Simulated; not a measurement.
# Ga2STe bilayer (like faces together) in a perpendicular field, part 2 of 3

Wanted: the out-of-plane response of the Ga2STe bilayer (like faces together). A positive field points along +c.

Plane-wave DFT, PBEsol-D3(BJ), built-in PAW (the session's first sound run).

So far. Step 2 (Relaxing the slab): The lattice constant a goes from 3.845 to 3.788 Å.

## (3) Atoms held, field 0

A sawtooth potential applies the field, turning back in the middle of the vacuum. With the dipole correction the typed value is the field outside the slab. The induced dipole is small, so the SCF threshold is tight.

The cell differs from the one that the last finished run ended in (c 54.801 → 30.276 Å).

input.yaml

```yaml
crystal:
  lattice:
    - [3.7881650986, 0.0, 0.0]
    - [-1.8940825493, 3.2806472091, 0.0]
    - [0.0, 0.0, 30.2764068609]
  atoms:
    - { symbol: Te, position: [0.3333333333, 0.6666666667, 0.2972611658] }
    - { symbol: Ga, position: [0.0, 0.0, 0.3429106167] }
    - { symbol: Ga, position: [0.0, 0.0, 0.4225494963] }
    - { symbol: S, position: [0.3333333333, 0.6666666667, 0.4544201237] }
    - { symbol: Te, position: [0.6666666667, 0.3333333333, 0.7027388342] }
    - { symbol: Ga, position: [0.3333333333, 0.6666666667, 0.6570797269] }
    - { symbol: Ga, position: [0.3333333333, 0.6666666667, 0.5774181385] }
    - { symbol: S, position: [0.6666666667, 0.3333333333, 0.5456049374] }
kpoints:
  mp_grid: { grid: [12, 12, 1] }
  band_path:
    path: [[0, 0, 0], [0.5, 0, 0], [0.33333333, 0.33333333, 0], [0, 0, 0]]
    npoints: 16
hamiltonian:
  xc: pbesol
  dispersion: d3bj
scf:
  occupations: { method: fermi_dirac, width: 0.02585 }
  convergence: { dr2_threshold: 1.0e-10 }
efield:
  axis: 3
  dipole_correction: true
  ramp_position: 0.97
  ramp_width: 0.06
  amplitude: 0
output:
  dos: { projected: true, e_range: [-6, 5] }
  bader: true
  write_potential: true
  write_density: true
  volumetric_format: npy
  elf: true
```

Run with:

```
$ dft run input.yaml --threads 4 --pin off --max-ram 6144MiB --backend cpu --events-out ev --progress --plain --runs-dir out
```

Numbers of over 12 decimals in the logs are rounded to 6 here.

Output:

```text
[...]
Crystal: 8 atoms, lattice volume = 376.264 Å³
Basis set: ecut = 420 eV, 7397 PW (Γ)
Bands: 58, of which v1, the nominal top of the filled ones, is band 48 counted from 1 (47 counted from 0)
Symmetry: 6 space group operations
[...]
k-points: 19 of 144 (time reversal used)
[...]
SCF iter   1: F=—  HF=-30550.758932 eV  |F-HF|=—  |Δ(HF+E_count)|=         —  Δρ=2.52e-3  dr2=6.61e-2  ethr=1.77e-3  p=-0.001 e·Å  D=-5.00e-4 V/Å  ΔV_dip=0.02 eV  dr2_dipole=2.13e-5  V_vac-E_F(+/−)=4.28/4.27 eV  ⟨swp⟩=8.4  Hψ=4944  notcnv=0  defer=4
efield: sawtooth ramp at fractional position 0.9700 (set: `efield.ramp_position`, or a place that a band, a saddle search or an elastic batch's reference lends), width 0.0600; the density the first Hamiltonian is built on has a dipole p = -0.001 e·Å; the dipole correction subtracts the counter field D = -5.00e-4 V/Å, which shifts the + side's vacuum level by +0.02 eV against the − side's; the planar-averaged density in the ramp window peaks in size at 9.1e-6 e/Å³
[...]
SCF iter   2: F=—  HF=-30550.754011 eV  |F-HF|=—  |Δ(HF+E_count)|=   4.92e-3  Δρ=1.22e-3  dr2=5.36e-2  ethr=6.89e-5  p=-0.003 e·Å  D=-1.34e-3 V/Å  ΔV_dip=0.04 eV  dr2_dipole=9.45e-7  V_vac-E_F(+/−)=4.40/4.36 eV  ⟨swp⟩=3.7  Hψ=2033  notcnv=0  defer=98
[...]
SCF iter  13: F=-30550.749103 eV  HF=-30550.749103 eV  |F-HF|=2.07e-10  |Δ(HF+E_count)|=  1.46e-11  Δρ=5.33e-8  dr2=6.93e-11  ethr=1.00e-12  p=-0.003 e·Å  D=-1.32e-3 V/Å  ΔV_dip=0.04 eV  dr2_dipole=1.68e-16  V_vac-E_F(+/−)=4.24/4.20 eV  ⟨swp⟩=2.0  Hψ=2819  notcnv=0
SCF 1 converged in 13 iterations: F = -30550.749103 eV  dr2 = 6.93e-11
[...]
NSCF: frozen V_eff on 49 k-points
efield: sawtooth ramp at fractional position 0.9700 (kept from the solve that this one continues, or follows in the run), width 0.0600; the density the first Hamiltonian is built on has a dipole p = -0.003 e·Å; the dipole correction subtracts the counter field D = -1.32e-3 V/Å, which shifts the + side's vacuum level by +0.04 eV against the − side's; the planar-averaged density in the ramp window peaks in size at 6.4e-6 e/Å³
[...]
SCF converged after 13 iterations
Free energy (F): -30550.749103 eV
[...]
Internal energy: -30550.749103 eV  (E = F + TS)
E sigma→0 (E₀):  -30550.749103 eV
Fermi energy:    2.140546 eV
Dipole field:    D = -0.001316 V/Å  (p = -0.002736 e·Å, saw-weighted, corrected)
Work function:   Φ+ = 4.2440 eV   Φ− = 4.2042 eV
Levels:          The Fermi level and band energies are counted from a zero that moves with the ramp; work functions are not
[...]
--- Band table (eV; the first three rows and the last of 19) ---
  k-point 0: bands = [... 44 lower, 1.7041, 1.7041, 1.7417, 1.7417, 2.5470, 2.7316, 4.7423, 4.8029, ... 6 higher]
  k-point 1: bands = [... 44 lower, 0.9857, 1.3437, 1.5280, 1.5656, 2.9274, 3.0487, 4.8859, 4.9542, ... 6 higher]
  k-point 2: bands = [... 44 lower, 0.6224, 1.1206, 1.1264, 1.1583, 3.4574, 3.5111, 4.3098, 4.3997, ... 6 higher]
  k-point 18: bands = [... 44 lower, -0.7883, -0.6904, -0.3466, -0.2995, 3.1819, 3.2171, 4.0232, 4.0851, ... 6 higher]
--- Bader charges: 8 sites ---
  site symbol  charge [e]  shift [e]
     0     Te     -0.4145     0.0002
     1     Ga      0.3961     0.0003
     2     Ga      0.8215     0.0015
     3      S     -0.8046     0.0015
     4     Te     -0.4147     0.0002
     5     Ga      0.3960     0.0003
     6     Ga      0.8258     0.0015
     7      S     -0.8057     0.0015
  estimated error of the sums over rays = 3.1e-4 e
```

The job ended after 57 s (4 threads of Intel Xeon Platinum 8259CL at 2.50GHz (Skylake/Cascade Lake), shared host; peak memory 1.3 GiB).

In the SCF lines HF is the Harris–Foulkes energy and dr2 the Hartree energy of the density residual, in eV; the loop may stop once dr2 is under the threshold and the program's other checks hold. Hψ counts applications of the Hamiltonian.

This step gave:

```
dipole along the normal            : -0.002736 e·Å
gap along the path                 : 0.8053 eV
smallest direct gap along the path : 0.8053 eV
step between the vacuum levels     : 0.03983 eV
ionisation energy, upper face      : 4.643 eV
electron affinity, upper face      : 3.838 eV
ionisation energy, lower face      : 4.603 eV
gap, the smaller of path and mesh  : 0.8053 eV
```

Running mean over a fixed 2.7 Å (it still follows the layers) of the planar mean; the ramp of the sawtooth is left out. Table of electron's electrostatic potential energy less the Fermi level by z:

z (Å), electron's electrostatic potential energy less the Fermi level (eV) and a bar from the least value:
```
      3.5       4.20 ##############################
      4.0       4.20 ##############################
      4.5       4.20 ##############################
      5.0       4.20 ##############################
      5.5       4.19 ##############################
      6.0       4.13 ##############################
      6.5       3.91 #############################
      7.0       3.06 ##########################
      7.5       1.90 ######################
      8.0       0.95 ###################
      8.5      -0.85 #############
      9.0      -2.60 ########
      9.5      -3.60 ####
     10.0      -3.35 #####
     10.5      -2.97 ######
     11.0      -2.41 ########
     11.5      -2.10 #########
     12.0      -2.63 #######
     12.5      -3.76 ####
     13.0      -4.84 
     13.5      -4.64 #
     14.0      -3.28 #####
     14.5      -1.64 ###########
     15.0      -0.62 ##############
     15.5      -0.92 #############
     16.0      -2.36 ########
     16.5      -3.96 ###
     17.0      -4.90 
     17.5      -4.41 ##
     18.0      -3.20 ######
     18.5      -2.24 #########
     19.0      -2.11 #########
     19.5      -2.66 #######
     20.0      -3.08 ######
     20.5      -3.53 #####
     21.0      -3.27 #####
     21.5      -1.84 ##########
     22.0       0.08 ################
     22.5       1.47 #####################
     23.0       2.39 ########################
     23.5       3.60 ############################
     24.0       4.09 #############################
     24.5       4.21 ##############################
     25.0       4.23 ##############################
     25.5       4.24 ##############################
     26.0       4.24 ##############################
     26.5       4.24 ##############################
     27.0       4.24 ##############################
```

The density of states has structure finer than the step of the table below, so its rows give means over 0.25 eV, whole bins alone (the curve runs from -6 to 2.38 eV). Peaks (eV: height): -4.370: 11.1, -4.070: 11.2, -3.460: 11.0, -2.910: 12.0, -2.720: 13.5, -2.500: 9.34, -2.360: 9.56.

Table of density of states by energy, zero at the Fermi level of the run, which the smearing sets inside the gap; means over each step:

energy (eV), density of states (states/eV a cell) and a bar:
```
    -5.75        1.2 #####
    -5.50        1.5 #######
    -5.25        2.1 #########
    -5.00        3.3 ##############
    -4.75        5.5 ########################
    -4.50        4.6 ####################
    -4.25        4.7 #####################
    -4.00        6.6 #############################
    -3.75        4.2 ###################
    -3.50        6.9 ##############################
    -3.25        5.2 #######################
    -3.00        6.7 #############################
    -2.75        4.9 #####################
    -2.50        5.3 #######################
    -2.25        6.2 ###########################
    -2.00        4.2 ##################
    -1.75        3.6 ################
    -1.50        3.9 #################
    -1.25        2.1 #########
    -1.00        1.7 #######
    -0.75        0.9 ####
    -0.50        0.5 ##
    -0.25        0.0 
     0.00        0.0 
     0.25        0.0 
     0.50        0.5 ##
     0.75        2.0 #########
     1.00        3.1 ##############
     1.25        5.0 ######################
     1.50        5.5 ########################
     1.75        5.4 ########################
     2.00        5.8 #########################
     2.25        2.7 ############
```

Projected DOS per atom over height of the atomic layer and energy from the Fermi level. Layers: Te Ga Ga S S Ga Ga Te from below.

Ten even steps from '0' (0.00 states/eV) to '9' (1.63 states/eV), each cell a mean:
```
23212242
34422443
23533532
12422311
00111100
00000000
00000000
00000001
20000002
21011013
52122125
63121137
94122149
82167127
41177114
52178125
32398223
42266223
21266212
10254201
00122100
10010001
```
Columns: height of the atomic layer (Å) from 9 to 21.3 (not evenly spaced); rows upwards: energy from the Fermi level (eV) from -5.96 to 2.32.

Electronic bands along the path, in eV, zero at the Fermi level of the run, which the smearing sets inside the gap:

| point | band 45 | band 46 | band 47 | band 48 | band 49 | band 50 | band 51 | band 52 |
| --- | --- | --- | --- | --- | --- | --- | --- | --- |
| Γ | -0.44 | -0.44 | -0.40 | -0.40 | 0.41 | 0.59 | 2.60 | 2.66 |
| halfway | -1.56 | -1.47 | -1.43 | -1.36 | 1.14 | 1.32 | 1.76 | 1.87 |
| M | -2.51 | -2.48 | -2.17 | -2.13 | 0.41 | 0.62 | 1.27 | 1.38 |
| halfway | -2.83 | -2.76 | -2.50 | -2.40 | 1.10 | 1.21 | 1.82 | 2.07 |
| K | -2.93 | -2.83 | -2.49 | -2.44 | 1.04 | 1.08 | 1.88 | 1.94 |
| halfway | -2.47 | -2.43 | -1.51 | -1.49 | 1.88 | 2.03 | 2.11 | 2.25 |
| Γ | -0.44 | -0.44 | -0.40 | -0.40 | 0.41 | 0.59 | 2.60 | 2.66 |

Electrostatic potential energy in the ca plane at fractional y = 0.667, with atoms of Te and S and Ga within 0.2 Å of it. With pseudopotentials it is smooth inside the atoms' cores, unlike the true potential.

Ten even steps from '0' (-22 eV) to '9' (6 eV), each cell a mean:
```
77789999998788899999887656899999999999999999
66789999987788999999987546799999999999999999
77889999998788899999887666899999999999999999
87777899998876678887667778899999999999999999
86212699998631147862125789999999999999999999
83000289998400015620002689999999999999999999
72000179997300004620001689999999999999999999
83000289998400015730002789999999999999999999
87423799998742257863236789999999999999999999
87778999998877788987777778899999999999999999
```
Columns run along c (16.0 Å, from fractional 0.42 to 0.94 of the cell; values clipped at the 3rd and 97th percentile), rows up along a (3.8 Å). Atoms in or near the plane, at fractional coordinates: S at (0.45, 0.33), Ga at (0.66, 0.33), Ga at (0.58, 0.33).

ELF in the ca plane at fractional y = 0.667, with atoms of Te and S and Ga within 0.2 Å of it. It is the smooth field of the valence electrons, not physical close to the nuclei.

Ten even steps from '0' (0.00) to '9' (0.92), each cell a mean:
```
22332100367765210012356666775310000000000000
22211001467765210001356556776310000000000000
22343100356764211112356666765310000000000000
35777630135543234433345655542100000000000000
58889972012322235642223443210000000000000000
78636994001210025631012221000000000000000000
78404995101211025630102210000000000000000000
78757994001210125631012221000000000000000000
58889861013322235643223443211000000000000000
35677520135643223433346666653100000000000000
```
Columns run along c (16.0 Å, from fractional 0.42 to 0.94 of the cell), rows up along a (3.8 Å). Atoms in or near the plane, at fractional coordinates: S at (0.45, 0.33), Ga at (0.66, 0.33), Ga at (0.58, 0.33).

Valence density in the ca plane at fractional y = 0.667, with atoms of Te and S and Ga within 0.2 Å of it. It is the smooth field of the valence electrons, not physical close to the nuclei.

Values in e/Å³, 6 rows by 16 columns, each cell a mean:
```
 0  0  0  0  0  0  0  0  0  0  0  0  0  0  0  0
 0  0  0  0  0  0  0  0  0  0  0  0  0  0  0  0
 0  1  0  0  0  1  0  1  0  0  0  0  0  0  0  0
 1  1  0  0  6  9  1 15  0  0  0  0  0  0  0  0
 1  1  0  0  3  5  1  8  0  0  0  0  0  0  0  0
 0  0  0  0  0  0  0  0  0  0  0  0  0  0  0  0
```
Columns run along c (16.0 Å, from fractional 0.42 to 0.94 of the cell), rows up along a (3.8 Å). Atoms in or near the plane, at fractional coordinates: S at (0.45, 0.33), Ga at (0.66, 0.33), Ga at (0.58, 0.33).

The gap is 0.81 eV, with the valence edge 4.64 eV and the conduction edge 3.84 eV under the upper vacuum level. Spin-orbit coupling, left out in this run, matters for the bands of elements this heavy.

## (4) Atoms held, field 0.05 V/Å

Edit input.yaml of step 3 so:

```diff
@@ -30,6 +30,4 @@
   ramp_width: 0.06
-  amplitude: 0
+  amplitude: 0.05
 output:
-  dos: { projected: true, e_range: [-6, 5] }
-  bader: true
   write_potential: true
@@ -37,2 +35 @@
   volumetric_format: npy
-  elf: true
```

Output:

```text
[...]
Crystal: 8 atoms, lattice volume = 376.264 Å³
Basis set: ecut = 420 eV, 7397 PW (Γ)
Bands: 58, of which v1, the nominal top of the filled ones, is band 48 counted from 1 (47 counted from 0)
Symmetry: 6 space group operations
[...]
k-points: 19 of 144 (time reversal used)
[...]
k-point 0: bands = [... 44 lower, 1.6711, 1.6711, 1.7745, 1.7745, 2.5370, 2.7400, 4.7148, 4.8296, ... 6 higher]
  k-point 1: bands = [... 44 lower, 1.0004, 1.3470, 1.4950, 1.5984, 2.9143, 3.0605, 4.8686, 4.9700, ... 6 higher]
  k-point 2: bands = [... 44 lower, 0.6200, 1.0877, 1.1291, 1.1910, 3.4386, 3.5296, 4.2903, 4.4183, ... 6 higher]
  k-point 18: bands = [... 44 lower, -0.8138, -0.6880, -0.3162, -0.3150, 3.1889, 3.2069, 3.9991, 4.1121, ... 6 higher]
[key lines of the parts left out:]
SCF converged after 16 iterations
Free energy (F): -30550.750146 eV
Fermi energy:    2.152939 eV
Dipole field:    D = 0.021384 V/Å  (p = 0.044466 e·Å, saw-weighted, corrected)
```

The job ended after 29 s (4 threads; peak memory 1.2 GiB; 1.8 min of CPU time).

The dipole is 0.0445 e·Å, 0.0472 e·Å from its value without field, and the gap 0.763 eV.

## (5) Atoms held, field -0.05 V/Å

Edit input.yaml of step 4 so:

```diff
@@ -30,3 +30,3 @@
   ramp_width: 0.06
-  amplitude: 0.05
+  amplitude: -0.05
 output:
```

Output:

```text
[...]
Crystal: 8 atoms, lattice volume = 376.264 Å³
Basis set: ecut = 420 eV, 7397 PW (Γ)
Bands: 58, of which v1, the nominal top of the filled ones, is band 48 counted from 1 (47 counted from 0)
Symmetry: 6 space group operations
[...]
k-points: 19 of 144 (time reversal used)
[...]
k-point 0: bands = [... 44 lower, 1.7086, 1.7086, 1.7369, 1.7369, 2.5535, 2.7264, 4.7366, 4.8074, ... 6 higher]
  k-point 1: bands = [... 44 lower, 0.9859, 1.3420, 1.5326, 1.5608, 2.9356, 3.0414, 4.8823, 4.9575, ... 6 higher]
  k-point 2: bands = [... 44 lower, 0.6225, 1.1252, 1.1258, 1.1533, 3.4712, 3.4970, 4.3137, 4.3961, ... 6 higher]
  k-point 18: bands = [... 44 lower, -0.7629, -0.6951, -0.3783, -0.2803, 3.1563, 3.2450, 4.0474, 4.0576, ... 6 higher]
[key lines of the parts left out:]
SCF converged after 15 iterations
Free energy (F): -30550.750419 eV
Fermi energy:    2.138261 eV
Dipole field:    D = -0.024013 V/Å  (p = -0.049932 e·Å, saw-weighted, corrected)
```

The job ended after 28 s (4 threads; peak memory 1.2 GiB; 1.8 min of CPU time).

The dipole is -0.0499 e·Å, -0.0472 e·Å from its value without field, and the gap 0.813 eV.

## (6) Single point, field 0.1 V/Å

Edit input.yaml of step 5 so:

```diff
@@ -30,3 +30,3 @@
   ramp_width: 0.06
-  amplitude: -0.05
+  amplitude: 0.1
 output:
```

Output:

```text
[...]
Crystal: 8 atoms, lattice volume = 376.264 Å³
Basis set: ecut = 420 eV, 7397 PW (Γ)
Bands: 58, of which v1, the nominal top of the filled ones, is band 48 counted from 1 (47 counted from 0)
Symmetry: 6 space group operations
[...]
k-points: 19 of 144 (time reversal used)
[...]
k-point 0: bands = [... 44 lower, 1.6379, 1.6379, 1.8071, 1.8071, 2.5244, 2.7508, 4.6791, 4.8625, ... 6 higher]
  k-point 1: bands = [... 44 lower, 1.0219, 1.3520, 1.4619, 1.6310, 2.8981, 3.0749, 4.8425, 4.9926, ... 6 higher]
  k-point 2: bands = [... 44 lower, 0.6155, 1.0546, 1.1336, 1.2234, 3.4186, 3.5486, 4.2644, 4.4424, ... 6 higher]
  k-point 18: bands = [... 44 lower, -0.8396, -0.6886, -0.3296, -0.2835, 3.1604, 3.2312, 3.9751, 4.1389, ... 6 higher]
[key lines of the parts left out:]
SCF converged after 15 iterations
Free energy (F): -30550.753549 eV
Fermi energy:    2.165231 eV
Dipole field:    D = 0.044078 V/Å  (p = 0.091654 e·Å, saw-weighted, corrected)
```

Wall time 25 s (4 threads); peak memory 1.2 GiB.

The dipole is 0.0917 e·Å, 0.0944 e·Å from its value without field, and the gap 0.717 eV.

## (7) Atoms held, field 0.2 V/Å

Edit input.yaml of step 6 so:

```diff
@@ -30,3 +30,3 @@
   ramp_width: 0.06
-  amplitude: 0.1
+  amplitude: 0.2
 output:
```

Output:

```text
[...]
Crystal: 8 atoms, lattice volume = 376.264 Å³
Basis set: ecut = 420 eV, 7397 PW (Γ)
Bands: 58, of which v1, the nominal top of the filled ones, is band 48 counted from 1 (47 counted from 0)
Symmetry: 6 space group operations
[...]
k-points: 19 of 144 (time reversal used)
[...]
k-point 0: bands = [... 44 lower, 1.5708, 1.5708, 1.8715, 1.8715, 2.4939, 2.7767, 4.5985, 4.9299, ... 6 higher]
  k-point 1: bands = [... 44 lower, 1.0702, 1.3666, 1.3949, 1.6953, 2.8608, 3.1071, 4.7796, 5.0381, ... 6 higher]
  k-point 2: bands = [... 44 lower, 0.6003, 0.9878, 1.1477, 1.2876, 3.3769, 3.5861, 4.2060, 4.4947, ... 6 higher]
  k-point 18: bands = [... 44 lower, -0.8918, -0.7001, -0.3458, -0.2209, 3.1027, 3.2774, 3.9277, 4.1912, ... 6 higher]
[key lines of the parts left out:]
SCF converged after 16 iterations
Free energy (F): -30550.767436 eV
Fermi energy:    2.184963 eV
Dipole field:    D = 0.089494 V/Å  (p = 0.186091 e·Å, saw-weighted, corrected)
```

It took 26 s on 4 threads; peak memory 1.2 GiB; 100 s of CPU time.

The dipole is 0.186 e·Å, 0.189 e·Å from its value without field, and the gap 0.622 eV.

## (8) Atoms held, field 0.3 V/Å

Edit input.yaml of step 7 so:

```diff
@@ -30,4 +30,6 @@
   ramp_width: 0.06
-  amplitude: 0.2
+  amplitude: 0.3
 output:
+  dos: { projected: true, e_range: [-6, 5] }
+  bader: true
   write_potential: true
@@ -35 +37,2 @@
   volumetric_format: npy
+  elf: true
```

Output:

```text
[...]
Crystal: 8 atoms, lattice volume = 376.264 Å³
Basis set: ecut = 420 eV, 7397 PW (Γ)
Bands: 58, of which v1, the nominal top of the filled ones, is band 48 counted from 1 (47 counted from 0)
Symmetry: 6 space group operations
[...]
k-points: 19 of 144 (time reversal used)
[...]
--- Bader charges: 8 sites ---
  site symbol  charge [e]  shift [e]
     0     Te     -0.4350     0.0002
     1     Ga      0.3947     0.0002
     2     Ga      0.8261     0.0015
     3      S     -0.7958     0.0015
     4     Te     -0.3939     0.0002
     5     Ga      0.3971     0.0003
     6     Ga      0.8209     0.0015
     7      S     -0.8141     0.0015
  estimated error of the sums over rays = 3.0e-4 e
[key lines of the parts left out:]
SCF converged after 16 iterations
Free energy (F): -30550.790770 eV
Fermi energy:    2.200282 eV
Dipole field:    D = 0.134954 V/Å  (p = 0.280618 e·Å, saw-weighted, corrected)
```

Wall time 56 s (4 threads); peak memory 1.3 GiB; 3.7 min of CPU time.

The dipole is 0.281 e·Å, 0.283 e·Å from its value without field, and the gap 0.525 eV.

(Continued in part 3 of 3.)

[Logs are printed without paths, hosts, clocks, repeated set-up lines and the standing remarks that a program may print on its own settings, such as how far it seeks lower states.]

[Hosts, paths, dates, database ids (printed as entryN), source tags and the programs' standing remarks are cut or masked in the printed files.]

[Maps of the electrostatic potential energy from the program leave out the sawtooth potential of an applied field or a dipole correction, so their vacuum need not be flat; planar profiles and work functions include it.]

[The density of states shown here was stored with 400 of the rows of the run's finer table, so its peaks can read low, often by over a quarter, or be missed, and its means over a window can be off by a tenth or more.]
